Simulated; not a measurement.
# Transmission past a defect: armchair GaN nanoribbon (N = 3, H edges), Au in place of one Ga, part 4 of 5

Wanted: the relaxed defect and the transmission past it, beside the channels of the perfect wire.

DFT PBE, plane waves, PAW; relaxation of a wire's period (the session's first sound run).

So far. Step 3 (The perfect wire): At the computed energy nearest the Fermi level there are 0 channels a spin; the gap is 3.63 eV. Step 4 (Relaxation of the scattering region): The largest force component on a free atom ends at 0.057 eV/Å, under the limit of 0.06. Au ends nearest to N at 1.97 Å, N at 2.01 Å and N at 2.01 Å.

### 5. Transmission

This step: DFT PBE, plane waves, PAW; transmission of a junction in a wire.

The cell is now read as a scatterer between two semi-infinite leads, named by two sites one period apart. The scattering states in its self-consistent potential are matched to the leads' states at each energy. One point across is taken, as for a wire in vacuum.

input.yaml reads:

```yaml
crystal:
  lattice:
    - [12.854, 0.0, 0.0]
    - [0.0, 7.0, 0.0]
    - [0.0, 0.0, 39.1623001656]
  atoms:
    - { symbol: Ga, position: [0.3738128368, 0.5, 0.000160311] }
    - { symbol: Ga, position: [0.6262129708, 0.5, 0.000160311] }
    - { symbol: "N", position: [0.3804410428, 0.5, 0.046929019] }
    - { symbol: "N", position: [0.6195847648, 0.5, 0.046929019] }
    - { symbol: H, position: [0.3115050403, 0.5, 0.059731773] }
    - { symbol: H, position: [0.6885207673, 0.5, 0.059731773] }
    - { symbol: Ga, position: [0.5000129038, 0.5, 0.07281879] }
    - { symbol: "N", position: [0.5000129038, 0.5, 0.120095604] }
    - { symbol: H, position: [0.2683422063, 0.5, 0.123491327] }
    - { symbol: H, position: [0.7316836013, 0.5, 0.123491327] }
    - { symbol: Ga, position: [0.3738128368, 0.5, 0.143017454] }
    - { symbol: Ga, position: [0.6262129708, 0.5, 0.143017454] }
    - { symbol: "N", position: [0.3804410428, 0.5, 0.189786161] }
    - { symbol: "N", position: [0.6195847648, 0.5, 0.189786161] }
    - { symbol: H, position: [0.3115050403, 0.5, 0.202588916] }
    - { symbol: H, position: [0.6885207673, 0.5, 0.202588916] }
    - { symbol: Ga, position: [0.5000129038, 0.5, 0.215675933] }
    - { symbol: "N", position: [0.5000129038, 0.5, 0.262952747] }
    - { symbol: H, position: [0.2683422063, 0.5, 0.26634847] }
    - { symbol: H, position: [0.7316836013, 0.5, 0.26634847] }
    - { symbol: Ga, position: [0.3732469023, 0.5, 0.2849958583] }
    - { symbol: Ga, position: [0.6267789053, 0.5, 0.2849958583] }
    - { symbol: "N", position: [0.3784745637, 0.5, 0.3314180262] }
    - { symbol: "N", position: [0.6215512439, 0.5, 0.3314180262] }
    - { symbol: H, position: [0.3104757455, 0.5, 0.3447190377] }
    - { symbol: H, position: [0.6895500621, 0.5, 0.3447190377] }
    - { symbol: Ga, position: [0.5000129038, 0.5, 0.3556114375] }
    - { symbol: "N", position: [0.5000129038, 0.5, 0.4021597318] }
    - { symbol: H, position: [0.2673073821, 0.5, 0.408425543] }
    - { symbol: H, position: [0.7327184255, 0.5, 0.408425543] }
    - { symbol: Ga, position: [0.376496922, 0.5, 0.4254139989] }
    - { symbol: Ga, position: [0.6235288856, 0.5, 0.4254139989] }
    - { symbol: "N", position: [0.3877694925, 0.5, 0.4713439265] }
    - { symbol: "N", position: [0.6122563151, 0.5, 0.4713439265] }
    - { symbol: H, position: [0.3233396438, 0.5, 0.4866668725] }
    - { symbol: H, position: [0.6766861638, 0.5, 0.4866668725] }
    - { symbol: Au, position: [0.5000129038, 0.5, 0.5069824876] }
    - { symbol: "N", position: [0.5000129038, 0.5, 0.557327584] }
    - { symbol: H, position: [0.2683793764, 0.5, 0.5546218902] }
    - { symbol: H, position: [0.7316464312, 0.5, 0.5546218902] }
    - { symbol: Ga, position: [0.368764812, 0.5, 0.5766101325] }
    - { symbol: Ga, position: [0.6312609956, 0.5, 0.5766101325] }
    - { symbol: "N", position: [0.3757914445, 0.5, 0.6230629667] }
    - { symbol: "N", position: [0.6242343631, 0.5, 0.6230629667] }
    - { symbol: H, position: [0.3093492732, 0.5, 0.6372233528] }
    - { symbol: H, position: [0.6906765344, 0.5, 0.6372233528] }
    - { symbol: Ga, position: [0.5000129038, 0.5, 0.645970328] }
    - { symbol: "N", position: [0.5000129038, 0.5, 0.6927309291] }
    - { symbol: H, position: [0.2680312456, 0.5, 0.6951259971] }
    - { symbol: H, position: [0.731994562, 0.5, 0.6951259971] }
    - { symbol: Ga, position: [0.3738128368, 0.5, 0.714446026] }
    - { symbol: Ga, position: [0.6262129708, 0.5, 0.714446026] }
    - { symbol: "N", position: [0.3804410428, 0.5, 0.761214733] }
    - { symbol: "N", position: [0.6195847648, 0.5, 0.761214733] }
    - { symbol: H, position: [0.3115050403, 0.5, 0.774017487] }
    - { symbol: H, position: [0.6885207673, 0.5, 0.774017487] }
    - { symbol: Ga, position: [0.5000129038, 0.5, 0.787104504] }
    - { symbol: "N", position: [0.5000129038, 0.5, 0.834381318] }
    - { symbol: H, position: [0.2683422063, 0.5, 0.837777041] }
    - { symbol: H, position: [0.7316836013, 0.5, 0.837777041] }
    - { symbol: Ga, position: [0.3738128368, 0.5, 0.857303169] }
    - { symbol: Ga, position: [0.6262129708, 0.5, 0.857303169] }
    - { symbol: "N", position: [0.3804410428, 0.5, 0.904071876] }
    - { symbol: "N", position: [0.6195847648, 0.5, 0.904071876] }
    - { symbol: H, position: [0.3115050403, 0.5, 0.91687463] }
    - { symbol: H, position: [0.6885207673, 0.5, 0.91687463] }
    - { symbol: Ga, position: [0.5000129038, 0.5, 0.929961647] }
    - { symbol: "N", position: [0.5000129038, 0.5, 0.977238461] }
    - { symbol: H, position: [0.2683422063, 0.5, 0.980634184] }
    - { symbol: H, position: [0.7316836013, 0.5, 0.980634184] }
kpoints:
  mp_grid: { grid: [1, 1, 3] }
scf:
  occupations: { method: fermi_dirac, width: 0.05 }
hamiltonian:
  xc: pbe
output:
  transmission:
    e_range: [-1.26, 1.26]
    de: 0.035
    kmesh: [1, 1]
    reduced_basis: true
    leads: [[60, 0]]
  dos: { projected: true, e_range: [-4, 3] }
  write_potential: true
  write_density: true
  volumetric_format: npy
  elf: true
basis:
  ecutwfc: "350 eV"
```

Started as:

```bash
$ dft run input.yaml --threads 4 --pin off --max-ram 16384MiB --backend cpu --events-out ev --progress --plain --runs-dir out
```

Numbers of over 12 decimals in the logs are rounded to 6 here.

Output:

```text
[...]
Crystal: 70 atoms, lattice volume = 3523.745 Å³
Basis set: ecut = 350 eV, 52501 PW (Γ)
Bands: 276, of which v1, the nominal top of the filled ones, is band 206 counted from 1 (205 counted from 0)
Symmetry: 4 space group operations
[...]
k-points: 2 of 3 (time reversal used)
[...]
SCF iter   1: F=—  HF=-97314.397247 eV  |F-HF|=—  |Δ(HF+E_count)|=         —  Δρ=4.11e-3  dr2=4.33e-1  ethr=1.77e-3  ⟨swp⟩=5.0  Hψ=2220  notcnv=0  defer=111
[...]
SCF iter  11: F=-97314.396082 eV  HF=-97314.396082 eV  |F-HF|=4.32e-7  |Δ(HF+E_count)|=   8.78e-7  Δρ=1.66e-6  dr2=7.72e-8  ethr=2.43e-11  ⟨swp⟩=14.0  Hψ=3200  notcnv=0
SCF 1 converged in 11 iterations: F = -97314.396082 eV  dr2 = 7.72e-8
[...]
transmission: 45 of 270 steps passed
transmission: 90 of 270 steps passed
[...]
transmission: 270 of 270 steps passed
WARN: The output density's exchange-correlation potential varies sharply where the density is thin. Do not read a vacuum level from v_tot or v_xc, or from such a field of the output density. On a cell that repeats whose density bears no net charge and no dipole along the vacuum's axis use v_es (v_loc + v_h of the components); under efield.dipole_correction with no amplitude use v_es + v_field, which holds any externa [...]
Second SCF, for the conductance: iteration 1, dr2 1.380e-3 eV
Second SCF, for the conductance: iteration 2, dr2 7.432e-4 eV
Second SCF, for the conductance: iteration 3, dr2 8.750e-5 eV
Second SCF, for the conductance: iteration 4, dr2 2.324e-5 eV
Second SCF, for the conductance: iteration 5, dr2 4.673e-7 eV
Second SCF, for the conductance: iteration 6, dr2 7.036e-8 eV
transmission: 45 of 270 steps passed
transmission: 90 of 270 steps passed
[...]
transmission: 270 of 270 steps passed
SCF converged after 11 iterations
Free energy (F): -97314.396082 eV
[...]
Internal energy: -97314.379429 eV  (E = F + TS)
E sigma→0 (E₀):  -97314.387756 eV
Entropy (-TS):   -0.016653 eV (-0.238 meV/atom)
Fermi energy:    -2.420528 eV
[...]
--- Band table (eV) ---
  k-point 0: bands = [... 202 lower, -3.3920, -3.2608, -3.1495, -2.6255, -2.2156, 0.3170, 0.4371, 0.5469, ... 66 higher]
  k-point 1: bands = [... 202 lower, -3.4207, -3.2562, -3.1493, -2.6256, -2.2155, 0.3170, 0.4381, 0.5439, ... 66 higher]
--- Transmission ---
  basis      : 655 plane waves across, 45 finite elements along
  points     : 1, standing for a mesh of 1 x 1
[...]
crystal 0  : N3H4Ga3, at the sites [60, 0], period 5.5946 Å, over 23.50 Å; its Hamiltonian steps by up to 90.5 meV: too much for a lead, lay more layers or, if its atoms are ordered, name the step of that order
[...]
filled         : the energies don't show the level at which it is neutral, so that its conductances can be far off (widen output.transmission.e_range or lay more layers, and without a second SCF fill by fermi_dirac at their temperature on more k-points)
    channels       : 0.000000e0 a spin
    conductance    : 1.9883e0 S/m² at 300 K; may be off by some 0.4 % by where its bands' edges are placed
    slowest decay  : 0.3590 /Å at (0.0000, 0.0000)
  junction   : crystal 0 to crystal 0, 1.43 to 35.00 Å
    transmission   : 0.000000e0 a spin
    error estimate : 0.000000e0 a spin from the reduction of the transverse basis, at the most 3.828507e-4 at -1.155000 eV
    conductance    : 1.4106e-2 S/m² at 300 K (1.4116e-2 on every other energy)
    error estimate : 0.1 % from the energy spacing and 0.0 % from band edges of the leads and from resonances (wavevectors taken as independent; lower de), 0.1 % from the reduction of the transverse basis, 654.3 % from the steps of its leads' Hamiltonians or their offsets (lay more layers)
    resistance     : 7.0391e13 Ω µm² beyond half of each lead's own
```

It took 11 min on 4 threads of Arm Neoverse N1, shared host; peak memory 5.8 GiB.

Numbers from this step:

```
energy at zero smearing                                         : -97314.3878 eV
transmission at the energy nearest the Fermi level, one spin    : 0
step of the lead's Hamiltonian                                  : 90.5 meV
slowest decay in the lead at the energy nearest the Fermi level : 0.359 Å⁻¹
conductance of the junction                                     : 1.64e-16 G₀
```

Transmission, one spin against energy, zero at the Fermi level:

| energy (eV) | transmission, one spin |
| --- | --- |
| -1.26 | 0.974 |
| -1.19 | 0.946 |
| -1.08 | 0.751 |
| -1.01 | 0.293 |
| -0.91 | 0.0272 |
| -0.84 | 0.00621 |
| -0.73 | 0 |
| -0.67 | 0 |
| -0.56 | 0 |
| -0.49 | 0 |
| -0.39 | 0 |
| -0.32 | 0 |
| -0.21 | 0 |
| -0.14 | 0 |
| -0.04 | 0 |
| 0.00 | 0 |
| 0.04 | 0 |
| 0.14 | 0 |
| 0.21 | 0 |
| 0.32 | 0 |
| 0.39 | 0 |
| 0.49 | 0 |
| 0.56 | 0 |
| 0.67 | 0 |
| 0.73 | 0 |
| 0.84 | 0 |
| 0.91 | 0 |
| 1.01 | 0 |
| 1.08 | 0 |
| 1.19 | 0 |
| 1.26 | 0 |

The open channels of the lead, one spin by energy, zero at the Fermi level:

| energy (eV) | open channels of the lead, one spin |
| --- | --- |
| -1.26 | 1 |
| -1.19 | 1 |
| -1.08 | 1 |
| -1.01 | 1 |
| -0.91 | 1 |
| -0.84 | 1 |
| -0.73 | 0 |
| -0.67 | 0 |
| -0.56 | 0 |
| -0.49 | 0 |
| -0.39 | 0 |
| -0.32 | 0 |
| -0.21 | 0 |
| -0.14 | 0 |
| -0.04 | 0 |
| 0.00 | 0 |
| 0.04 | 0 |
| 0.14 | 0 |
| 0.21 | 0 |
| 0.32 | 0 |
| 0.39 | 0 |
| 0.49 | 0 |
| 0.56 | 0 |
| 0.67 | 0 |
| 0.73 | 0 |
| 0.84 | 0 |
| 0.91 | 0 |
| 1.01 | 0 |
| 1.08 | 0 |
| 1.19 | 0 |
| 1.26 | 0 |

Projected DOS an atom over height of the atomic layer and energy from the Fermi level.  broadened by a Gaussian of 0.15 eV, since few k-points sample the long cell.

Ten even steps from '_' (0.00 states/eV) to '@' (2.52 states/eV), each cell a mean:
```
__________________________________________________________________
__________________________________________________________________
__________________________________________________________________
__________________________________________________________________
______________________________::__==______________________________
______________________________==__++______________________________
______________________________::__--::____________________________
______________________________::__::..____________________________
____________________________..**__::____________..________________
__--____..__..________..____..**__++..__--__..__##____..__==____..
..@@____..__##____..__==__..__::__==::..@@__....%%______..@@____..
__++______..%%______..@@______..________++______..________==______
__..________::________--______..________..__..__..____..__..____..
..::__..::__..____..__..______..________::__--..==__..--..--__..::
::==__..==::--__..==::--__::....____::..--__==::==__::==::==__..==
::--__::--::--__::--::==__--....__----::==__--..--__::--::--__::--
..--__::::..--__::--::--__==::..__@@....::__::..::__......::__..::
..::__......--__..::..::__::....__@@......__......____....::____..
__..________..________..__________..____..______..________..______
__..__________________..________________..________________..______
__..________..____..__..__________..____::__..__::__....__..__....
__::__......::__........__..__..__..____..__......__........__....
```
Columns: height of the atomic layer (Å) from 0.00628 to 38.4 (not evenly spaced); rows upwards: energy from the Fermi level (eV) from -3.98 to 1.47.

Valence density in the ca plane at fractional y = 0.500, with atoms of Ga and N and H and Au within 0.2 Å of it. It is the smooth field of the valence electrons, not physical close to the nuclei.

Ten steps, logarithmic in the rise over the least value, from '0' (0 e/Å³) to '9' (27 e/Å³), each cell a mean:
```
00000000000000000000000000000000000000000000
00000000000000000000000000000000000000000000
00000000000000000000000000000000000000000000
00000000000000000000000000000000000000000000
00000000000000000000000000000000000000000000
10000000000001221000000000001221000000000000
21100012100002332100012100001332100001100000
34311234310001234321234310001234321123320000
89733555310001269843455310001269843455420000
68633454310001258633455311001258733455321110
32111233342123332211223342123332211233345532
42100014896335542100013897335543100012478753
32100123785234542100113785234542100112467752
33212343321112333322333321112334322344334321
89733555310001269843455310001269943455321000
78623454310001258732455310001258732344420000
32211123210001232211123310001232211112310000
21000001000002331000001100001332100000000000
10000000000000110000000000000110000000000000
00000000000000000000000000000000000000000000
00000000000000000000000000000000000000000000
00000000000000000000000000000000000000000000
00000000000000000000000000000000000000000000
00000000000000000000000000000000000000000000
```
Columns run along c (16.0 Å, from fractional 0.13 to 0.54 of the cell), rows up along a (12.9 Å). Atoms in or near the plane, at fractional coordinates: Ga at (0.14, 0.37), Ga at (0.14, 0.63), N at (0.19, 0.38), N at (0.19, 0.62), H at (0.20, 0.31), H at (0.20, 0.69), Ga at (0.22, 0.50), N at (0.26, 0.50), H at (0.27, 0.27), H at (0.27, 0.73), Ga at (0.28, 0.37), Ga at (0.28, 0.63), N at (0.33, 0.38), N at (0.33, 0.62) and more.

ELF in the ca plane at fractional y = 0.500, with atoms of Ga and N and H and Au within 0.2 Å of it. It is the smooth field of the valence electrons, not physical close to the nuclei.

Values in units of 1e-1, 13 rows by 16 columns, each cell a mean:
```
 0.0  0.0  0.0  0.0  0.0  0.1  0.0  0.0  0.0  0.0  0.1  0.0  0.0  0.0  0.0  0.0
 3.3  0.0  0.0  0.2  5.0  6.6  1.4  0.0  0.0  1.0  6.6  4.6  0.1  0.0  0.0  3.8
 7.2  0.1  0.4  0.4  9.2  9.9  4.2  0.2  0.8  2.8  9.9  8.7  0.5  0.8  0.3  7.4
 5.6  1.5  7.5  1.9  8.4  9.1  3.6  3.1  8.5  3.0  9.8  7.1  1.7  7.3  4.3  6.8
 1.5  5.4  7.7  2.0  2.6  2.5  1.5  6.0  7.2  1.5  3.7  1.1  5.0  6.3  4.2  2.2
 1.9  5.6  4.9  3.7  3.2  4.8  2.2  5.3  4.8  2.3  5.3  2.8  3.9  6.1  2.8  3.8
 3.0  1.5  3.6  6.2  5.2  5.6  3.6  1.4  1.2  3.1  5.7  5.8  0.8  2.1  0.8  5.9
 1.6  6.0  5.1  2.9  2.5  3.5  1.8  5.8  5.6  1.9  4.1  1.8  4.7  6.1  3.2  2.8
 2.0  5.0  8.7  2.4  3.8  3.6  1.8  6.0  8.1  1.9  5.2  1.8  4.5  7.3  4.7  3.2
 6.4  0.9  5.9  1.3  8.9  9.7  4.0  2.1  7.1  3.0 10.0  8.0  1.2  6.0  3.4  7.2
 6.8  0.1  0.1  0.4  9.0  9.8  3.7  0.1  0.3  2.6  9.9  8.4  0.4  0.3  0.1  7.2
 2.2  0.0  0.0  0.1  3.3  4.8  0.9  0.0  0.0  0.7  4.7  3.2  0.1  0.0  0.0  2.5
 0.0  0.0  0.0  0.0  0.0  0.0  0.0  0.0  0.0  0.0  0.0  0.0  0.0  0.0  0.0  0.0
```
Columns run along c (16.0 Å, from fractional 0.43 to 0.83 of the cell), rows up along a (12.9 Å). Atoms in or near the plane, at fractional coordinates: N at (0.47, 0.39), N at (0.47, 0.61), H at (0.49, 0.32), H at (0.49, 0.68), Au at (0.51, 0.50), N at (0.56, 0.50), H at (0.55, 0.27), H at (0.55, 0.73), Ga at (0.58, 0.37), Ga at (0.58, 0.63), N at (0.62, 0.38), N at (0.62, 0.62), H at (0.64, 0.31), H at (0.64, 0.69) and more.

(Part 4 of 5 ends here.)

[Logs are printed without paths, hosts, clocks, repeated set-up lines and the standing remarks that a program may print on its own settings, such as how far it seeks lower states.]

[Hosts, paths, dates, database ids (printed as entryN), source tags and the programs' standing remarks are cut or masked in the printed files.]
